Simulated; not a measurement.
# Sb on Ag(100), ontop start, 2x2 cell: work function, bands and core levels, part 3 of 4

What would XPS and UPS show for Sb on Ag(100), ontop start, 2x2 cell? Spin–orbit coupling is left out of the bands throughout.

DFT, PBE, plane-wave PAW, scalar-relativistic; PAW set soft_1 (the session's first sound run).

So far, work function, upper face (eV): step 2 (the clean face) 4.20; step 3 (relaxing the atoms) 4.68.

## 4. Bands by layer (continued)

A(k,E), middle over k along the path and E. Zero: Fermi level.

Ten even steps from '_' (0.02 eV⁻¹) to '@' (4.67 eV⁻¹), each cell a mean:
```
____....__________________________________..____________________..____
::....________________________________________________________..__..::
....________________________________________..______________..__::....
____________________________________________..____________..__::..____
____..________________________________________________......::________
______________________________________________..____..::::::__________
______..________________________________________..::--::..____________
________________________________________________==--::________________
________..____________________________________..______________________
______________________________________________..______________________
__________..__..__..____________________..__::________________________
++++--::....::........::::::::::::::::....::................::::--++++
%%%%@@@@##++==------==++**********++====************++++++****%%@@%%%%
======++**%%%%##******####%%%%%%%%##****++++================****======
....::::--====++######**++++++++++**##%%##**++++++++++++**##==::::....
::::::::--==**++**********++++++**##%%%%%%@@@@@@@@@@%%##++--::::::::::
::::::--==++##@@@@##++==----------------============++**++====--::::::
++++++######**====++**==----------========------------++**%%%%##++++++
****++==::..____..::::--==========------------------::::....::==++****
____________________..................________________________________
________________________..........____________________________________
______________________________________________________________________
```
Columns: k along the path (Å⁻¹) from 0 to 3.66; rows upwards: E (eV) from -7.7 to 3.07.

A(k,E), bottom over k along the path and E. Zero: Fermi level.

Ten even steps from '_' (0.03 eV⁻¹) to '@' (5.15 eV⁻¹), each cell a mean:
```
____....____________________________________..::..::::..________::____
......____________________________________________________..__::__....
__..______________________________________________________..::__....__
______________________..__________..________..__________......::______
______________________________________________..____..::::..::________
____________________________..________________....::::::::..__________
________________________________________________::::::::______________
______________________________________________..::::..________________
____________________________________________....______________________
____________..__..______..........________..__..______________________
..________..__..__....______..________....__::______________________..
++++==::....::..::..::::::::::::::::::::..::................::--==++++
####%%@@##++========****%%%%%%%%%%**++++**********************%%%%####
++++++**%%@@@@%%##################%%######++++++++++****++**%%**++++++
::::::----==**##%%%%##****++++++++**##@@%%####******++**####==--::::::
::::::----++************++======++**########%%%%%%%%%%##++--::::::::::
----==++****##%%%%##++==--------------==========--====++******++==----
********++++--------======================------------====++**********
------::..________....::----------::::::::::::::::::..........::------
____________________....__......__....________________________________
________________________..........____________________________________
______________________________________________________________________
```
Columns: k along the path (Å⁻¹) from 0 to 3.66; rows upwards: E (eV) from -7.7 to 3.07.

Peaks of A(k,E) at the labelled points: for each region the eleven nearest the zero at most, each over 6 % of that point's highest, less those above the energy where the solved bands run out; weight and spread sum the levels within three half widths or 0.3 eV, so near peaks share levels. Peaks of the spectral function, the first 40 of 109 rows:

| point | weight on | E (eV) | A (1/eV) | weight near the peak | rms spread of levels (eV) |
| --- | --- | --- | --- | --- | --- |
| M | total | -5.88 | 8.265 | 6.058 | 0.188 |
| M | total | -5.36 | 7.806 | 4.877 | 0.15 |
| M | total | -4.64 | 4.787 | 2.299 | 0.127 |
| M | total | -3.76 | 5.961 | 4.595 | 0.204 |
| M | total | -3.04 | 11.18 | 10.43 | 0.265 |
| M | total | -2.72 | 10.23 | 8.856 | 0.198 |
| M | total | 1.58 | 0.768 | 0.327 | 0.186 |
| M | total | 2.22 | 4.055 | 1.9 | 0.024 |
| M | top | -5.42 | 1.991 | 1.211 | 0.153 |
| M | top | -4.64 | 1.498 | 0.814 | 0.143 |
| M | top | -3.76 | 1.72 | 1.235 | 0.213 |
| M | top | -3.28 | 1.451 | 1.212 | 0.221 |
| M | top | -3.04 | 1.527 | 1.87 | 0.314 |
| M | top | -2.6 | 2.031 | 1.261 | 0.188 |
| M | top | -0.82 | 0.328 | 0.231 | 0.184 |
| M | top | -0.2 | 0.44 | 0.29 | 0.17 |
| M | top | 1.56 | 0.503 | 0.283 | 0.171 |
| M | top | 2.22 | 0.503 | 0.217 | 0.023 |
| M | middle | -5.9 | 4.543 | 2.821 | 0.123 |
| M | middle | -5.36 | 2.197 | 1.272 | 0.159 |
| M | middle | -4.64 | 1.496 | 0.701 | 0.123 |
| M | middle | -3.04 | 4.846 | 4.581 | 0.249 |
| M | middle | -2.74 | 5.033 | 3.781 | 0.159 |
| M | middle | 2.22 | 1.838 | 0.875 | 0.024 |
| M | bottom | -5.84 | 3.059 | 2.252 | 0.181 |
| M | bottom | -5.66 | 2.937 | 3.804 | 0.276 |
| M | bottom | -5.34 | 3.744 | 2.474 | 0.157 |
| M | bottom | -4.64 | 1.791 | 0.783 | 0.113 |
| M | bottom | -3.76 | 2.638 | 2.049 | 0.199 |
| M | bottom | -3.04 | 4.807 | 3.972 | 0.241 |
| M | bottom | -2.74 | 3.816 | 3.779 | 0.221 |
| M | bottom | 2.22 | 1.712 | 0.808 | 0.024 |
| Γ | total | -5.6 | 6.149 | 5.884 | 0.268 |
| Γ | total | -4.5 | 6.806 | 5.903 | 0.256 |
| Γ | total | -4.12 | 6.622 | 6.197 | 0.282 |
| Γ | total | -3.62 | 10.37 | 8.703 | 0.222 |
| Γ | total | -3.44 | 10.05 | 10.54 | 0.265 |
| Γ | total | -3.16 | 10.36 | 10.09 | 0.247 |
| Γ | total | -1.76 | 2.317 | 0.902 | 0 |
| Γ | total | -0.56 | 0.829 | 0.415 | 0.167 |

The DOS has structure finer than the step of the table below, so its rows give means over 1 eV, whole bins alone (the curve runs from -30.0 to 5.42 eV). Peaks (eV: height): total -28.5: 31.7, -5.4: 63.1, -3.1: 78.8; Ag 4d -5.3: 57.3, -3.1: 76.7; Ag 5s -5.8: 6.54, -1.6: 4.73, -0.5: 4.18, 3.0: 3.62; Sb 5p -1.6: 0.968, -0.3: 2.37, 0.3: 1.64, 1.5: 0.797; Ag 5p* 2.9: 5.01, 4.7: 8.57.

* holds the states left over by the projection beside any projected weight of its own. The DOS by E, zero at the Fermi level; means over each step; values in states/eV/cell:

| E (eV) | total | Ag 4d | Ag 5s | Sb 5p | Ag 5p* | Sb 5s | Sb 4d |
| --- | --- | --- | --- | --- | --- | --- | --- |
| -29 | 5.57 | 0.00123 | 7.0e-4 | 1.2e-5 | 1.1e-4 | 0 | 5.57 |
| -28 | 4.43 | 0.00108 | 5.8e-4 | 9.5e-6 | 9.0e-5 | 0 | 4.42 |
| -27 | 0 | 0 | 0 | 0 | 0 | 0 | 0 |
| -26 | 0 | 0 | 0 | 0 | 0 | 0 | 0 |
| -25 | 0 | 0 | 0 | 0 | 0 | 0 | 0 |
| -24 | 0 | 0 | 0 | 0 | 0 | 0 | 0 |
| -23 | 0 | 0 | 0 | 0 | 0 | 0 | 0 |
| -22 | 0 | 0 | 0 | 0 | 0 | 0 | 0 |
| -21 | 0 | 0 | 0 | 0 | 0 | 0 | 0 |
| -20 | 0 | 0 | 0 | 0 | 0 | 0 | 0 |
| -19 | 0 | 0 | 0 | 0 | 0 | 0 | 0 |
| -18 | 0 | 0 | 0 | 0 | 0 | 0 | 0 |
| -17 | 0 | 0 | 0 | 0 | 0 | 0 | 0 |
| -16 | 0 | 0 | 0 | 0 | 0 | 0 | 0 |
| -15 | 0 | 0 | 0 | 0 | 0 | 0 | 0 |
| -14 | 0 | 0 | 0 | 0 | 0 | 0 | 0 |
| -13 | 0 | 0 | 0 | 0 | 0 | 0 | 0 |
| -12 | 0 | 0 | 0 | 0 | 0 | 0 | 0 |
| -11 | 0 | 0 | 0 | 0 | 0 | 0 | 0 |
| -10 | 0 | 0 | 0 | 0 | 0 | 0 | 0 |
| -9 | 1.99 | 0.172 | 0.251 | 0.0230 | 0.00798 | 1.54 | 1.8e-4 |
| -8 | 0.0106 | 9.1e-4 | 0.00124 | 1.2e-4 | 4.3e-5 | 0.00829 | 0 |
| -7 | 0.866 | 0.0231 | 0.826 | 4.5e-4 | 0.00676 | 0.00982 | 0 |
| -6 | 22.0 | 17.6 | 4.23 | 0.0297 | 0.0950 | 0.0602 | 3.6e-4 |
| -5 | 59.2 | 55.2 | 3.37 | 0.134 | 0.388 | 0.0746 | 9.9e-4 |
| -4 | 70.8 | 68.1 | 1.92 | 0.287 | 0.454 | 0.0994 | 9.4e-4 |
| -3 | 54.8 | 52.5 | 1.73 | 0.238 | 0.186 | 0.0692 | 2.8e-4 |
| -2 | 5.36 | 2.01 | 2.66 | 0.433 | 0.216 | 0.0327 | 7.4e-5 |
| -1 | 5.96 | 1.19 | 2.97 | 1.26 | 0.524 | 0.0155 | 6.1e-5 |
| 0 | 7.38 | 1.01 | 3.26 | 1.72 | 1.39 | 0.00323 | 4.7e-5 |
| 1 | 6.35 | 0.554 | 3.03 | 0.711 | 2.05 | 0.00837 | 6.8e-5 |
| 2 | 6.90 | 0.383 | 2.69 | 0.449 | 3.36 | 0.0112 | 8.0e-5 |
| 3 | 7.13 | 0.294 | 2.78 | 0.195 | 3.85 | 0.00890 | 7.0e-5 |
| 4 | 7.98 | 0.216 | 2.44 | 0.176 | 5.13 | 0.0151 | 1.5e-4 |

This run's widths, added to any smearing of the DOS itself: Gaussian 0.6 eV, Lorentzian 0.05 eV. Intensity against binding energy, zero at the Fermi level; values in % of the maximum within 13 eV:

| binding energy (eV) | 21.2 eV | 40.8 eV | 1486.7 eV | 8047.8 eV |
| --- | --- | --- | --- | --- |
| -1 | 0.116 | 0.103 | 0.112 | 0.164 |
| 0 | 2.38 | 1.25 | 1.80 | 6.07 |
| 1 | 3.72 | 2.28 | 3.14 | 9.73 |
| 2 | 4.52 | 3.98 | 4.65 | 9.22 |
| 3 | 79.0 | 76.6 | 79.8 | 80.8 |
| 4 | 95.8 | 95.9 | 95.8 | 96.6 |
| 5 | 75.8 | 74.8 | 76.5 | 79.5 |
| 6 | 23.6 | 22.4 | 24.6 | 30.7 |
| 7 | 0.508 | 0.497 | 0.670 | 2.06 |
| 8 | 0.207 | 0.210 | 0.247 | 0.563 |
| 9 | 0.581 | 0.790 | 1.66 | 10.2 |
| 10 | 0.0755 | 0.0754 | 0.0846 | 0.151 |
| 11 | 0.0521 | 0.0514 | 0.0554 | 0.0739 |
| 12 | - | 0.0382 | 0.0412 | 0.0509 |
| 13 | - | 0.0297 | 0.0322 | 0.0385 |
| 14 | - | 0.0237 | 0.0262 | 0.0306 |
| 15 | - | 0.0194 | 0.0219 | 0.0253 |
| 16 | - | 0.0162 | 0.0188 | 0.0215 |
| 17 | - | 0.0137 | 0.0166 | 0.0188 |
| 18 | - | 0.0118 | 0.0150 | 0.0169 |
| 19 | - | 0.0102 | 0.0140 | 0.0156 |
| 20 | - | 0.00897 | 0.0136 | 0.0149 |
| 21 | - | 0.00793 | 0.0137 | 0.0149 |
| 22 | - | 0.00706 | 0.0146 | 0.0157 |
| 23 | - | 0.00632 | 0.0168 | 0.0178 |
| 24 | - | 0.00570 | 0.0213 | 0.0222 |
| 25 | - | 0.00516 | 0.0309 | 0.0318 |
| 26 | - | 0.00469 | 0.0557 | 0.0568 |
| 27 | - | 0.00429 | 0.156 | 0.158 |
| 28 | - | - | 11.2 | 11.4 |
| 29 | - | - | 13.7 | 13.9 |

Maxima picked by a test of local sharpness, so broad peaks and shoulders can be missing; peaks within 0.45 eV of a curve's cut are left out. Valence peaks, by row:

| photon energy (eV) | binding energy (eV) | height (% of the maximum within 13 eV) | main shell | its share (%) |
| --- | --- | --- | --- | --- |
| 21.2 | 3.5 | 100 | Ag 4d | 99.57 |
| 21.2 | 0.45 | 4.304 | Sb 5p | 53.34 |
| 40.8 | 3.55 | 100 | Ag 4d | 99.93 |
| 1487 | 28.5 | 51.7 | Sb 4d | 99.98 |
| 1487 | 3.45 | 100 | Ag 4d | 99.49 |
| 8048 | 28.5 | 52.17 | Sb 4d | 99.98 |
| 8048 | 8.85 | 12.22 | Sb 5s | 90.39 |
| 8048 | 3.45 | 100 | Ag 4d | 96.13 |
| 8048 | 1.55 | 10.29 | Ag 5s | 55.17 |
| 8048 | 0.45 | 11.11 | Ag 5s | 48.8 |

From the Fermi level. Planar mean, electrostatic potential against z:

| z (Å) | planar mean, electrostatic potential (eV) |
| --- | --- |
| 0.0 | 4.42 |
| 0.5 | 4.33 |
| 1.0 | 4.25 |
| 1.5 | 4.25 |
| 2.0 | 4.25 |
| 2.5 | 4.25 |
| 3.0 | 4.25 |
| 3.5 | 4.24 |
| 4.0 | 4.24 |
| 4.5 | 4.23 |
| 5.0 | 4.18 |
| 5.5 | 4.02 |
| 6.0 | 3.45 |
| 6.5 | 1.10 |
| 7.0 | -5.92 |
| 7.5 | -7.75 |
| 8.0 | -6.06 |
| 8.5 | -0.667 |
| 9.0 | -5.40 |
| 9.5 | -7.89 |
| 10.0 | -6.84 |
| 10.5 | -1.08 |
| 11.0 | -4.40 |
| 11.5 | -7.84 |
| 12.0 | -7.32 |
| 12.5 | -1.84 |
| 13.0 | -3.59 |
| 13.5 | -7.80 |
| 14.0 | -7.60 |
| 14.5 | -2.65 |
| 15.0 | -2.61 |
| 15.5 | -7.35 |
| 16.0 | -7.49 |
| 16.5 | -3.10 |
| 17.0 | 0.787 |
| 17.5 | -0.0418 |
| 18.0 | 0.0695 |
| 18.5 | 1.95 |
| 19.0 | 3.93 |
| 19.5 | 4.48 |
| 20.0 | 4.63 |
| 20.5 | 4.67 |
| 21.0 | 4.68 |
| 21.5 | 4.68 |
| 22.0 | 4.68 |
| 22.5 | 4.68 |
| 23.0 | 4.68 |
| 23.5 | 4.68 |
| 24.0 | 4.68 |
| 24.5 | 4.65 |
| 25.0 | 4.56 |
| 25.5 | 4.48 |

Shapes are the site's partial DOS without matrix elements, which overweights lines from ligand s bands. The intensity, Ag L-beta2 by emission energy less the core level's binding energy, zero at the Fermi level; read off at these points:

| emission energy less the core level's binding energy (eV) | intensity, Ag L-beta2 (% of the unpolarised maximum) |
| --- | --- |
| -29 | 0.338 |
| -28 | 0.367 |
| -27 | 0.400 |
| -26 | 0.437 |
| -25 | 0.480 |
| -24 | 0.529 |
| -23 | 0.587 |
| -22 | 0.655 |
| -21 | 0.736 |
| -20 | 0.832 |
| -19 | 0.949 |
| -18 | 1.09 |
| -17 | 1.27 |
| -16 | 1.50 |
| -15 | 1.79 |
| -14 | 2.18 |
| -13 | 2.71 |
| -12 | 3.47 |
| -11 | 4.60 |
| -10 | 6.40 |
| -9 | 9.48 |
| -8 | 15.4 |
| -7 | 28.4 |
| -6 | 55.9 |
| -5 | 87.8 |
| -4 | 99.8 |
| -3 | 80.1 |
| -2 | 44.5 |
| -1 | 23.3 |
| 0 | 13.5 |
| 1 | 8.50 |

Sums over each group's atoms; left-over states aren't shared out by site. Site centres, by row:

| group | element | shell | occupied states | centre of occupied part (eV) | centre up to the window's top (eV) |
| --- | --- | --- | --- | --- | --- |
| adsorbate | Sb | 5s | 1.907 | -7.932 | -7.615 |
| adsorbate | Sb | 5p | 3.436 | -1.492 | -0.2718 |
| adsorbate | Sb | 4d | 9.999 | -28.51 | -28.51 |
| layer 1 | Ag | 5s | 3.728 | -3.537 | -0.6809 |
| layer 1 | Ag | 4d | 39.43 | -4.083 | -4.016 |
| layer 2 | Ag | 5s | 3.999 | -3.856 | -1.287 |
| layer 2 | Ag | 4d | 39.45 | -4.231 | -4.165 |
| layer 3 | Ag | 5s | 3.966 | -3.883 | -1.322 |
| layer 3 | Ag | 4d | 39.45 | -4.227 | -4.161 |
| other layers | Ag | 5s | 8.048 | -3.404 | -0.9809 |
| other layers | Ag | 4d | 79.07 | -4.103 | -4.048 |

Window up to 5.4 eV. Shell moments, by row:

| element | shell | occupied states an atom | centre of occupied part (eV) | rms width of occupied part (eV) | centre up to the window's top (eV) | rms width up to the window's top (eV) |
| --- | --- | --- | --- | --- | --- | --- |
| Sb | 5s | 1.907 | -7.932 | 1.955 | -7.615 | 2.676 |
| Sb | 5p | 3.436 | -1.492 | 1.526 | -0.2718 | 2.08 |
| Sb | 4d | 9.999 | -28.51 | 0.4244 | -28.51 | 0.4827 |
| Ag | 5s | 0.9871 | -3.617 | 2.2 | -1.045 | 3.599 |
| Ag | 5p* | 0.1234 | -2.434 | 1.982 | 3.033 | 2.334 |
| Ag | 4d | 9.87 | -4.149 | 0.9739 | -4.088 | 1.157 |

Shapes are the site's partial DOS without matrix elements, which overweights lines from ligand s bands. Emission peaks, by row:

| line | energy (eV) | height (%) |
| --- | --- | --- |
| Ag L-beta2 | -4.1 | 100 |

The spectra weight each projected shell by its atomic cross section (Dirac–Hartree–Slater) and angular factor, for unpolarised light with the analyser at 54.7° from the beam. Broadening, on top of any smearing of the DOS itself: a Gaussian of 0.6 eV and a Lorentzian of 0.05 eV plus 0 times the binding energy (full widths), Fermi edge at 20 K. Each atom is damped by exp[−depth/(λ cos θ)], θ = 0° from the normal, λ from the universal curve. Curves are cut 10 eV under the photon energy, above any shell that the free atom's threshold puts out of reach, or at the lower edge of the window: 11.2 eV at 21.2 eV, 27.4 eV at 40.8 eV, 30 eV at 1486.7 eV and 30 eV at 8047.8 eV. A star in tables and legends marks shells that hold the states left over by the projection (0.9 % of the filled ones), a stand-in for orbitals that the files don't project on. Dipole terms alone, which is rough above 3 keV; no background, satellites or final-state effects.

Share of each shell in the spectrum's area (%), by photon energy:

| shell | 21.2 eV | 40.8 eV | 1486.7 eV | 8047.8 eV |
| --- | --- | --- | --- | --- |
| Sb 5s | 0.0 | 0.0 | 0.4 | 2.8 |
| Sb 5p | 1.6 | 0.2 | 0.5 | 2.0 |
| Sb 4d | 0.0 | 0.0 | 11.8 | 10.7 |
| Ag 5s | 0.1 | 0.1 | 1.1 | 9.3 |
| Ag 4d | 98.3 | 99.7 | 86.2 | 75.0 |

Cross sections used, in Mb an electron:

| shell | 21.2 eV | 40.8 eV | 1486.7 eV | 8047.8 eV |
| --- | --- | --- | --- | --- |
| Sb 5s | 0.016 | 0.051 | 7.3e-4 | 2.8e-5 |
| Sb 5p | 0.97 | 0.11 | 5.0e-4 | 1.1e-5 |
| Sb 4d | - | - | 0.0043 | 2.1e-5 |
| Ag 5s | 0.011 | 0.022 | 2.7e-4 | 1.0e-5 |
| Ag 4d | 1.9 | 3.6 | 0.0021 | 8.3e-6 |

Regions along c: top from 14.8 to 21.8 Å, middle from 11.1 to 14.8 Å, bottom from 3.5 to 11.1 Å.

The largest force component on a free atom is 0.012 eV/Å, so the atoms are at rest for these settings too. At the Fermi level the DOS is 6.70 states/eV a cell.

Measured cost of this study's runs, whether or not they are used above (PBE, cutoff 420 eV), all on 1 × NVIDIA GB200 with 8 threads of Arm Neoverse V2, shared host:

| run | formula | atoms | k-mesh | runs | wall time |
| --- | --- | --- | --- | --- | --- |
| relaxation of atoms and DOS | Ag | 5 | 14×14×1 | 1 | 3.2 s |
| relaxation of atoms | Ag20Sb | 21 | 6×6×1 | 1 | 15 s |
| SCF, states at listed k-points and DOS | Ag20Sb | 21 | 6×6×1 | 1 | 8.7 s |
| SCF | CdAg19Sb | 21 | 6×6×1 | 3 | 3.6 to 4.7 s each |
| SCF and DOS (altered settings) | Ag20Sb | 21 | 6×6×1 | 1 | 6.2 s |

(Part 3 of 4 ends here.)

[Logs are printed without paths, hosts, clocks, repeated set-up lines and the standing remarks that a program may print on its own settings, such as how far it seeks lower states.]

[Hosts, paths, dates, database ids (printed as entryN), source tags and the programs' standing remarks are cut or masked in the printed files.]

[Maps of the electrostatic potential energy from the program leave out the sawtooth potential of an applied field or a dipole correction, so their vacuum need not be flat; work functions include it.]
